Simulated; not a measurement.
# Molecular dynamics of Ge(111) slab, H on both faces (54 atoms)

Wanted: a short trajectory of Ge(111) slab, H on both faces (54 atoms) with its pair distributions.

Main program and level: unnamed code; Kohn-Sham DFT, RPBE, PAW (set soft_2), plane waves.

## (1) Starting point

The cell holds 54 atoms: 36 Ge and 18 H. Its edges and angles: a = 12.002 Å, b = 12.002 Å, c = 19.143 Å, α = 90.0°, β = 90.0°, γ = 120.0°. It derives from Ge (diamond-structure). Diamond-structure Ge (a = 5.658 Å), (111) slab of 4 atomic planes, 3 x 3 surface cells, H on the broken bonds of both faces, 12 Å of vacuum; displaced by a Gaussian of 0.02 Å. Regions: slab, 36 atoms (36 Ge); hydrogen, 18 atoms (18 H). Vacuum lies along c.

What the set-up can't give: Sampling is at Γ alone, for a cell whose shortest periodic width is 10 Å.

## (2) Single point at the start

A single point comes first, to see the forces before anything moves.

The input, input.yaml:

```yaml
crystal:
  lattice:
    - [12.00243, 0.0, 0.0]
    - [-6.00122, 10.39441, 0.0]
    - [0.0, 0.0, 19.14331]
  atoms:
    - { symbol: Ge, position: [0.44325, 0.88723, 0.43388] }
    - { symbol: Ge, position: [0.66923, 0.00218, 0.39427] }
    - { symbol: Ge, position: [0.22026, 0.77599, 0.6078] }
    - { symbol: Ge, position: [0.44486, 0.8872, 0.56407] }
    - { symbol: Ge, position: [0.44252, 0.55399, 0.43738] }
    - { symbol: Ge, position: [0.66879, 0.66799, 0.39368] }
    - { symbol: Ge, position: [0.22236, 0.44213, 0.60683] }
    - { symbol: Ge, position: [0.44515, 0.55858, 0.56362] }
    - { symbol: Ge, position: [0.77637, 0.88969, 0.43769] }
    - { symbol: Ge, position: [0.99946, 0.99852, 0.39211] }
    - { symbol: Ge, position: [0.55724, 0.77555, 0.60503] }
    - { symbol: Ge, position: [0.77914, 0.88876, 0.56559] }
    - { symbol: Ge, position: [0.44317, 0.22092, 0.43635] }
    - { symbol: Ge, position: [0.66673, 0.33261, 0.39393] }
    - { symbol: Ge, position: [0.22222, 0.11146, 0.60653] }
    - { symbol: Ge, position: [0.44593, 0.22183, 0.56492] }
    - { symbol: Ge, position: [0.77595, 0.55572, 0.43628] }
    - { symbol: Ge, position: [0.9965, 0.6642, 0.39369] }
    - { symbol: Ge, position: [0.5592, 0.44863, 0.60625] }
    - { symbol: Ge, position: [0.77905, 0.55717, 0.56412] }
    - { symbol: Ge, position: [0.11235, 0.89035, 0.43746] }
    - { symbol: Ge, position: [0.33041, 0.99725, 0.39207] }
    - { symbol: Ge, position: [0.88938, 0.77815, 0.60667] }
    - { symbol: Ge, position: [0.10949, 0.88777, 0.56304] }
    - { symbol: Ge, position: [0.77789, 0.22247, 0.43625] }
    - { symbol: Ge, position: [0.00012, 0.33574, 0.39323] }
    - { symbol: Ge, position: [0.5559, 0.10943, 0.60687] }
    - { symbol: Ge, position: [0.78023, 0.2204, 0.56325] }
    - { symbol: Ge, position: [0.1118, 0.55712, 0.43453] }
    - { symbol: Ge, position: [0.3357, 0.66971, 0.39309] }
    - { symbol: Ge, position: [0.89111, 0.44474, 0.6071] }
    - { symbol: Ge, position: [0.11054, 0.55309, 0.56264] }
    - { symbol: Ge, position: [0.10915, 0.22341, 0.43774] }
    - { symbol: Ge, position: [0.33364, 0.33311, 0.39242] }
    - { symbol: Ge, position: [0.88965, 0.11199, 0.6082] }
    - { symbol: Ge, position: [0.10919, 0.22102, 0.56434] }
    - { symbol: H, position: [0.66653, 0.00039, 0.31335] }
    - { symbol: H, position: [0.22437, 0.77925, 0.68647] }
    - { symbol: H, position: [0.66485, 0.66459, 0.31294] }
    - { symbol: H, position: [0.22301, 0.44666, 0.68728] }
    - { symbol: H, position: [0.99864, 0.00081, 0.31438] }
    - { symbol: H, position: [0.5554, 0.77759, 0.6867] }
    - { symbol: H, position: [0.66484, 0.33075, 0.31295] }
    - { symbol: H, position: [0.2195, 0.10822, 0.68576] }
    - { symbol: H, position: [0.99559, 0.66439, 0.31298] }
    - { symbol: H, position: [0.55742, 0.44562, 0.68737] }
    - { symbol: H, position: [0.33612, 0.00359, 0.31239] }
    - { symbol: H, position: [0.88933, 0.77917, 0.68707] }
    - { symbol: H, position: [0.00159, 0.33277, 0.3163] }
    - { symbol: H, position: [0.55833, 0.11202, 0.68641] }
    - { symbol: H, position: [0.33285, 0.66752, 0.31382] }
    - { symbol: H, position: [0.88867, 0.44346, 0.68692] }
    - { symbol: H, position: [0.33418, 0.3363, 0.31316] }
    - { symbol: H, position: [0.88807, 0.11216, 0.68659] }
kpoints:
  mp_grid: { grid: [1, 1, 1] }
hamiltonian:
  xc: rpbe
scf:
  occupations: { method: fixed }
output:
  forces: true
```

On the command line:

```sh
dft run input.yaml --threads 4 --pin off --max-ram 8192MiB --backend cpu --events-out ev --progress --plain --runs-dir out
```

Numbers of over 12 decimals in the logs are rounded to 6 here.

Log:

```text
Engine: dft, aarch64-unknown-linux-gnu
Pseudopotentials: kind: paw
Pseudopotential: Ge, paw, valence charge 14, recommended cutoff 420 eV (normal), Ge.paw
Pseudopotential: H, paw, valence charge 1, recommended cutoff 420 eV (normal), H.paw
Functional definition: RPBE
  parameter kappa = 0.804
  parameter beta = 0.066725
  exchange = rpbe_x(kappa = kappa, mu = beta*pi^2/3)
  correlation = pbe_c(beta = beta)
Crystal: 54 atoms, lattice volume = 2388.284 Å³
Basis set: ecut = 420 eV, 46521 PW (Γ), exchange–correlation on 162×162×256 points (8 copies of the dense FFT grid, shifted against one another)
Bands: 315, of which v1, the nominal top of the filled ones, is band 261 counted from 1 (260 counted from 0)
Symmetry: 1 space group operations
Space group: P1 (ITA 1), of the structure as read, at distance tolerance 1.3e-4 Å
k-points: 1
Non-local potential: Ge, projectors of the file, l = 0: 2, l = 1: 2, l = 2: 3, l = 3: 1
Non-local potential: H, projectors of the file, l = 0: 2, l = 1: 1
PAW form: soft (Blöchl's): semilocal exchange-correlation on the pseudo side does not see the compensation charge
PAW frozen core: Ge, regenerated for the run's functional, and the local potential with it (the file was generated under x = pbe(κ = 0.804, μ = 0.219515), c = pbe(β = 0.066725))
PAW one-centre angular grid: Ge, 590 points (default); XC on 64 Gauss nodes
PAW one-centre angular grid: H, 110 points (default); XC on 64 Gauss nodes
Initial density: superposition of atomic densities (neutral atoms: chi_scale 0, normalization atom), corrected by the library's trained network
Initial wavefunctions: pseudopotential atomic-orbital guess
Functional: x = rpbe, c = pbe(β = 0.066725)
SCF iter   1: F=—  HF=-155102.345303 eV  |F-HF|=—  |Δ(HF+E_count)|=         —  Δρ=3.72e-3  dr2=2.39e-1  ethr=1.77e-3  ⟨swp⟩=5.0  Hψ=924  notcnv=0  defer=52
preconditioner: auto → Resta (q_TF=auto, 2.117 Å⁻¹)  ε∞=1.6  [insulator: Δε(μ)=0.870 eV  Ē_g=21.771 eV  n_scr=378 (ndim 8)  ℏωp=17.4 eV  f_vac=0.588  ε∞_Penn≈1.6  vacuum switching on, ρ_ref=3.4e-2 e/Å³]
SCF iter   2: F=—  HF=-155102.298362 eV  |F-HF|=—  |Δ(HF+E_count)|=   4.69e-2  Δρ=1.65e-3  dr2=5.31e-2  ethr=4.58e-5  ⟨swp⟩=2.0  Hψ=611  notcnv=0  defer=52
SCF iter   3: F=—  HF=-155102.307730 eV  |F-HF|=—  |Δ(HF+E_count)|=   9.37e-3  Δρ=6.60e-4  dr2=1.23e-2  ethr=1.02e-5  ⟨swp⟩=3.0  Hψ=533  notcnv=0  defer=52
SCF iter   4: F=—  HF=-155102.306603 eV  |F-HF|=—  |Δ(HF+E_count)|=   1.13e-3  Δρ=1.72e-4  dr2=2.01e-3  ethr=2.35e-6  ⟨swp⟩=2.0  Hψ=516  notcnv=0  defer=52
SCF iter   5: F=—  HF=-155102.306579 eV  |F-HF|=—  |Δ(HF+E_count)|=   2.40e-5  Δρ=8.27e-5  dr2=5.44e-4  ethr=3.86e-7  ⟨swp⟩=3.0  Hψ=530  notcnv=0  defer=52
SCF iter   6: F=—  HF=-155102.306705 eV  |F-HF|=—  |Δ(HF+E_count)|=   1.26e-4  Δρ=4.40e-5  dr2=2.17e-4  ethr=1.04e-7  ⟨swp⟩=2.0  Hψ=350  notcnv=0  defer=51
SCF iter   7: F=—  HF=-155102.306730 eV  |F-HF|=—  |Δ(HF+E_count)|=   2.52e-5  Δρ=1.96e-5  dr2=9.81e-6  ethr=4.15e-8  ⟨swp⟩=2.0  Hψ=324  notcnv=0  defer=46
SCF iter   8: F=—  HF=-155102.306604 eV  |F-HF|=—  |Δ(HF+E_count)|=   1.26e-4  Δρ=5.16e-6  dr2=1.74e-6  ethr=1.88e-9  ⟨swp⟩=2.0  Hψ=576  notcnv=0  defer=46
SCF iter   9: F=—  HF=-155102.306605 eV  |F-HF|=—  |Δ(HF+E_count)|=   6.68e-7  Δρ=2.36e-6  dr2=3.24e-7  ethr=3.33e-10  ⟨swp⟩=3.0  Hψ=610  notcnv=0  defer=46
SCF iter  10: F=-155102.306605 eV  HF=-155102.306605 eV  |F-HF|=1.53e-8  |Δ(HF+E_count)|=   2.05e-8  Δρ=7.09e-7  dr2=1.62e-8  ethr=1.92e-11  ⟨swp⟩=4.0  Hψ=914  notcnv=0
SCF 1 converged in 10 iterations: F = -155102.306605 eV  dr2 = 1.62e-8
  greatest PAW one-centre occupation: 0.998 electrons in one spin orbital (limit 2), on the Ge atom at site 25 (counted from 0), in its partial waves of l = 2
SCF converged after 10 iterations
Free energy (F): -155102.306605 eV
Harris-Foulkes:  -155102.306605 eV  (|F-HF|=1.53e-8)
Internal energy: -155102.306605 eV  (E = F + TS)
E sigma→0 (E₀):  -155102.306605 eV
Fermi energy:    0.252402 eV
--- Per-component energies (eV) ---
  E_band       = -9483.792971
  E_kinetic    = 4261.070689
  E_local      = -372929.278261  (includes V_loc(G=0)·N_el)
  E_nonlocal   = 15116.994314
  E_hartree    = 178943.183565
  E_xc         = -2879.135584
  E_vxc        = -2519.707520  (∫ρ·V_xc dr)
  E_paw        = -72962.924044  (= ΣΔE_a)
  E_vpaw       = -11299.197109  (= ΣTr[D̂ρ^β])
  E_aug_tail   = -0.010746  (compensation charges beyond the density's cutoff)
  E_ewald      = 95354.342095
  E_core_change = -6.548633  (= ΣΔE_core)
  E_smearing   = -0.000000  (= −TS)
  E_closure    = 0.000000  (closes the sum)
  Σ components = -155102.306605   (vs F -155102.306605, Δ=0.00e0)
--- Forces (eV/Å), atoms counted from 1 ---
  atom   1  Ge     0.10489571     0.57160121     0.36085638
  atom   2  Ge    -0.33187232    -0.23579941    -0.02094292
  atom   3  Ge     0.17343580    -0.01343422    -1.03877887
  atom   4  Ge    -0.21476828    -0.08524899    -0.10013930
  atom   5  Ge     0.27480190     0.25419363    -0.58694716
  atom   6  Ge    -0.56086607    -0.09797709     0.26378447
  atom   7  Ge    -0.10662810     0.25964347    -0.26699134
  atom   8  Ge     0.13267285    -0.67091637     0.26745883
  atom   9  Ge     0.45082417    -0.01353807    -0.28701080
  atom  10  Ge    -0.19721893     0.27131141     1.47403738
  atom  11  Ge    -0.31024429     0.47909758     0.37039223
  atom  12  Ge    -0.02336874     0.18562041    -0.01400666
  atom  13  Ge     0.10929078    -0.11359605    -0.14735298
  atom  14  Ge    -0.24843949    -0.00656694     0.14294509
[...]
atom  53  H     -0.01305666    -0.00859059    -0.58747537
  atom  54  H     -0.00437765     0.01874393     0.88014459
  max |Σ_I F_I| component: 5.79e-6 eV/Å
```

The job ended after 14 s (4 threads of Arm Neoverse V2, shared host; peak memory 2.3 GiB; 54 s of CPU time).

The run gave:

| Quantity | Value |
| --- | --- |
| free energy | -155102.3066 eV |
| free energy per atom | -2872.2649 eV/atom |
| SCF cycles | 10 |
| r.m.s. force component | 0.3724 eV/Å |
| longest force | 1.512 eV/Å |
| Fermi energy | 0.2524 eV |

The r.m.s. force component of 0.37 eV/Å sets the starting point.

Length of the force by element:

```
element  coordination  atoms  mean length of the force (eV/Å)  spread   least  most
     Ge           all     36                            0.581   0.316  0.0762  1.51
      H           all     18                            0.483   0.373  0.0729  1.44
```

## (3) Dynamics started at 400 K

Without a thermostat the total energy must stay constant, which tests forces and time step. The time step is 0.5 fs, short enough for the stretching of bonds to hydrogen.

Changes to input.yaml since step 2:

```diff
@@ -15 +15,8 @@
   forces: true
+md:
+  timestep: 0.5
+  n_steps: 202
+  ensemble: nve
+  temperature: 400
+  initial_velocities: maxwell_boltzmann
+  seed: 5543
```

Log:

```text
Warning: md: disabling space-group detection — thermal motion breaks the input geometry's symmetry, so no spatial operation reduces the k-mesh or symmetrises the density; time reversal is kept, so that k and −k are solved as one point where they differ and the mesh holds both, and exact exchange and, on two spinor components, a DFT+U term hold to it where the run has them: [...]
[...]
Crystal: 54 atoms, lattice volume = 2388.284 Å³
Basis set: ecut = 420 eV, 46521 PW (Γ), exchange–correlation on 162×162×256 points (8 copies of the dense FFT grid, shifted against one another)
Bands: 315, of which v1, the nominal top of the filled ones, is band 261 counted from 1 (260 counted from 0)
Symmetry: 1 space group operations
k-points: 1
[...]
SCF iter   1: F=—  HF=-155102.345300 eV  |F-HF|=—  |Δ(HF+E_count)|=         —  Δρ=3.72e-3  dr2=2.39e-1  ethr=1.77e-3  ⟨swp⟩=5.0  Hψ=924  notcnv=0  defer=52
[...]
SCF iter  10: F=-155102.306605 eV  HF=-155102.306605 eV  |F-HF|=1.54e-8  |Δ(HF+E_count)|=   2.03e-8  Δρ=7.08e-7  dr2=1.61e-8  ethr=1.03e-11  ⟨swp⟩=3.0  Hψ=939  notcnv=0
SCF 1 converged in 10 iterations: F = -155102.306605 eV  dr2 = 1.61e-8
[...]
md step     0: t =     0.00 fs  T =   400.0 K  F+E_penalty+E_count = -155102.30660485 eV  E_kin = 2.740312 eV  conserved = -155099.56629287 eV  (10 SCF iters)
[...]
md step     1: t =     0.50 fs  T =   398.1 K  F+E_penalty+E_count = -155102.29371258 eV  E_kin = 2.727585 eV  conserved = -155099.56612710 eV  (8 SCF iters)
[...]
md step     2: t =     1.00 fs  T =   394.8 K  F+E_penalty+E_count = -155102.27074407 eV  E_kin = 2.704850 eV  conserved = -155099.56589390 eV  (8 SCF iters)
md step     3: t =     1.50 fs  T =   390.6 K  F+E_penalty+E_count = -155102.24143510 eV  E_kin = 2.675786 eV  conserved = -155099.56564942 eV  (8 SCF iters)
md step     4: t =     2.00 fs  T =   386.0 K  F+E_penalty+E_count = -155102.20967367 eV  E_kin = 2.644230 eV  conserved = -155099.56544373 eV  (8 SCF iters)
md step     5: t =     2.50 fs  T =   381.5 K  F+E_penalty+E_count = -155102.17871498 eV  E_kin = 2.613407 eV  conserved = -155099.56530805 eV  (4 SCF iters)
md step     6: t =     3.00 fs  T =   377.4 K  F+E_penalty+E_count = -155102.15065410 eV  E_kin = 2.585398 eV  conserved = -155099.56525644 eV  (3 SCF iters)
md step     7: t =     3.50 fs  T =   373.8 K  F+E_penalty+E_count = -155102.12619401 eV  E_kin = 2.560904 eV  conserved = -155099.56528980 eV  (3 SCF iters)
md step     8: t =     4.00 fs  T =   370.7 K  F+E_penalty+E_count = -155102.10467442 eV  E_kin = 2.539283 eV  conserved = -155099.56539143 eV  (3 SCF iters)
md step     9: t =     4.50 fs  T =   367.7 K  F+E_penalty+E_count = -155102.08433533 eV  E_kin = 2.518806 eV  conserved = -155099.56552927 eV  (3 SCF iters)
md step    10: t =     5.00 fs  T =   364.5 K  F+E_penalty+E_count = -155102.06280080 eV  E_kin = 2.497137 eV  conserved = -155099.56566427 eV  (8 SCF iters)
md step    11: t =     5.50 fs  T =   360.8 K  F+E_penalty+E_count = -155102.03771184 eV  E_kin = 2.471956 eV  conserved = -155099.56575548 eV  (4 SCF iters)
md step    12: t =     6.00 fs  T =   356.4 K  F+E_penalty+E_count = -155102.00735062 eV  E_kin = 2.441575 eV  conserved = -155099.56577519 eV  (4 SCF iters)
md step    13: t =     6.50 fs  T =   351.1 K  F+E_penalty+E_count = -155101.97106501 eV  E_kin = 2.405345 eV  conserved = -155099.56571979 eV  (3 SCF iters)
md step    14: t =     7.00 fs  T =   345.0 K  F+E_penalty+E_count = -155101.92936525 eV  E_kin = 2.363759 eV  conserved = -155099.56560613 eV  (3 SCF iters)
md step    15: t =     7.50 fs  T =   338.4 K  F+E_penalty+E_count = -155101.88368955 eV  E_kin = 2.318225 eV  conserved = -155099.56546505 eV  (3 SCF iters)
md step    16: t =     8.00 fs  T =   331.4 K  F+E_penalty+E_count = -155101.83594779 eV  E_kin = 2.270617 eV  conserved = -155099.56533106 eV  (3 SCF iters)
md step    17: t =     8.50 fs  T =   324.5 K  F+E_penalty+E_count = -155101.78800638 eV  E_kin = 2.222773 eV  conserved = -155099.56523345 eV  (3 SCF iters)
md step    18: t =     9.00 fs  T =   317.6 K  F+E_penalty+E_count = -155101.74126476 eV  E_kin = 2.176077 eV  conserved = -155099.56518774 eV  (3 SCF iters)
md step    19: t =     9.50 fs  T =   311.1 K  F+E_penalty+E_count = -155101.69642404 eV  E_kin = 2.131231 eV  conserved = -155099.56519284 eV  (3 SCF iters)
md step    20: t =    10.00 fs  T =   304.8 K  F+E_penalty+E_count = -155101.65348691 eV  E_kin = 2.088250 eV  conserved = -155099.56523730 eV  (7 SCF iters)
md step    21: t =    10.50 fs  T =   298.8 K  F+E_penalty+E_count = -155101.61197190 eV  E_kin = 2.046678 eV  conserved = -155099.56529424 eV  (4 SCF iters)
md step    22: t =    11.00 fs  T =   292.8 K  F+E_penalty+E_count = -155101.57127341 eV  E_kin = 2.005941 eV  conserved = -155099.56533290 eV  (4 SCF iters)
md step    23: t =    11.50 fs  T =   286.9 K  F+E_penalty+E_count = -155101.53106829 eV  E_kin = 1.965734 eV  conserved = -155099.56533471 eV  (2 SCF iters)
[...]
md step   195: t =    97.50 fs  T =   188.3 K  F+E_penalty+E_count = -155100.85602899 eV  E_kin = 1.290168 eV  conserved = -155099.56586077 eV  (3 SCF iters)
md step   196: t =    98.00 fs  T =   184.0 K  F+E_penalty+E_count = -155100.82638877 eV  E_kin = 1.260782 eV  conserved = -155099.56560674 eV  (3 SCF iters)
md step   197: t =    98.50 fs  T =   179.5 K  F+E_penalty+E_count = -155100.79527053 eV  E_kin = 1.229971 eV  conserved = -155099.56529980 eV  (3 SCF iters)
md step   198: t =    99.00 fs  T =   175.6 K  F+E_penalty+E_count = -155100.76771421 eV  E_kin = 1.202703 eV  conserved = -155099.56501123 eV  (4 SCF iters)
md step   199: t =    99.50 fs  T =   172.8 K  F+E_penalty+E_count = -155100.74844085 eV  E_kin = 1.183621 eV  conserved = -155099.56481939 eV  (3 SCF iters)
md step   200: t =   100.00 fs  T =   171.6 K  F+E_penalty+E_count = -155100.74063297 eV  E_kin = 1.175844 eV  conserved = -155099.56478874 eV  (7 SCF iters)
md step   201: t =   100.50 fs  T =   172.3 K  F+E_penalty+E_count = -155100.74502421 eV  E_kin = 1.180094 eV  conserved = -155099.56493065 eV  (4 SCF iters)
[...]
md step   202: t =   101.00 fs  T =   174.4 K  F+E_penalty+E_count = -155100.75968084 eV  E_kin = 1.194479 eV  conserved = -155099.56520135 eV  (8 SCF iters)
SCF converged after 8 iterations
Free energy (F): -155100.759681 eV
[...]
Internal energy: -155100.759681 eV  (E = F + TS)
E sigma→0 (E₀):  -155100.759681 eV
Fermi energy:    0.341115 eV
[...]
--- Forces (eV/Å), atoms counted from 1 ---
  atom   1  Ge     0.04267039    -0.19088899    -1.61676298
  atom   2  Ge    -0.71000247    -0.58191374     0.29458509
  atom   3  Ge    -0.10084858     0.66684336    -2.10304969
  atom   4  Ge    -0.21202871    -0.65710259     1.39483079
  atom   5  Ge     0.63534113     1.00047145    -0.06862832
  atom   6  Ge    -0.49407826    -0.14690558     0.55060384
  atom   7  Ge     0.90511440    -0.65168615    -0.37720755
  atom   8  Ge     0.32129598    -0.30626046     0.26723989
  atom   9  Ge     0.36679838    -0.49023940    -0.04037733
  atom  10  Ge    -0.09251778     0.24652667     1.60242047
  atom  11  Ge     0.32961365     0.68174345     0.48537457
  atom  12  Ge    -1.50921820     0.94104673     0.32694616
  atom  13  Ge     1.53640339    -0.68501967    -1.00134400
  atom  14  Ge    -0.53210306     0.14275949     1.81690309
[...]
atom  53  H     -0.04842571    -0.07064229    -0.47167761
  atom  54  H      0.15439058     0.00377024     0.68839511
  max |Σ_I F_I| component: 5.51e-5 eV/Å
--- MD trajectory: 202 steps, t = 0.0 → 101.0 fs ---
  final state: T = 174.4 K   F+E_penalty+E_count = -155100.75968084 eV   E_kin = 1.194479 eV
  conserved energy: peak-to-peak 1.511e-3 eV (2.798e-5 eV/atom) over 101.0 fs
```

Wall time 26 min (4 threads); peak memory 2.5 GiB; 1.7 h of CPU time.

The program notes that it switched symmetry off.

The trajectory, sampled:

```
time (fs)  T (K)  potential (meV/atom)  conserved (meV/atom)
      0.0    400                   0.0                  0.00
      6.5    351                   6.2                  0.01
     13.5    267                  17.0                  0.02
     20.0    239                  20.5                  0.02
     27.0    246                  19.6                  0.02
     33.5    242                  20.0                  0.00
     40.5    180                  27.9                  0.02
     47.0    187                  27.0                  0.02
     54.0    263                  17.3                  0.01
     60.5    302                  12.4                  0.01
     67.5    284                  14.8                  0.01
     74.0    215                  23.4                  0.02
     81.0    192                  26.4                  0.02
     87.5    204                  24.8                  0.01
     94.5    191                  26.6                  0.01
    101.0    174                  28.6                  0.02
```

Mean square displacement from the first frame to the last: Ge 0.033 Å², H 0.10 Å².

The mean square displacement by time lag:

```
time lag (fs)  Ge (Å²)   H (Å²)
          0.5   2.8e-6   1.5e-4
          2.5   7.0e-5  0.00370
          4.5   2.2e-4   0.0110
          6.5   4.6e-4   0.0204
         10.5  0.00114   0.0389
         13.0  0.00170   0.0491
         15.0  0.00221   0.0579
         17.0  0.00278   0.0683
         19.0  0.00339   0.0804
         21.0  0.00405   0.0934
         23.0  0.00474    0.106
         27.5  0.00638    0.122
         29.5  0.00715    0.123
         31.5  0.00792    0.123
         33.5  0.00871    0.121
         35.5  0.00949    0.120
         38.0   0.0105    0.118
         40.0   0.0112    0.115
         44.0   0.0128   0.0999
         46.0   0.0135   0.0878
         48.0   0.0142   0.0746
         50.5   0.0151   0.0597
```

The drift taken off is the plain mean over atoms, not the centre of mass, so with hydrogen in the cell the heavy atoms' values at short lags are too large.

Over the second half of 101 fs the temperature averages 231 K, falling from about 276 to 185 K (means over the first and last quarter of that half). The conserved energy stays within 0.028 meV/atom, peak to peak. From first frame to last H has the largest mean square displacement, 0.10 Å² at the end; the farthest move is 0.70 Å. The mean temperature of 231 K lies well off the 400 K of the input: without a thermostat, part of the starting kinetic energy flows into potential energy (about half from a start near a minimum). The run spans 0.10 ps, too short for its means to be equilibrium values.

[end of part 1 of 2]

[Logs are printed without paths, hosts, clocks, repeated set-up lines and the standing remarks that a program may print on its own settings, such as how far it seeks lower states.]

[Hosts, paths, dates, database ids (printed as entryN), source tags and the programs' standing remarks are cut or masked in the printed files.]
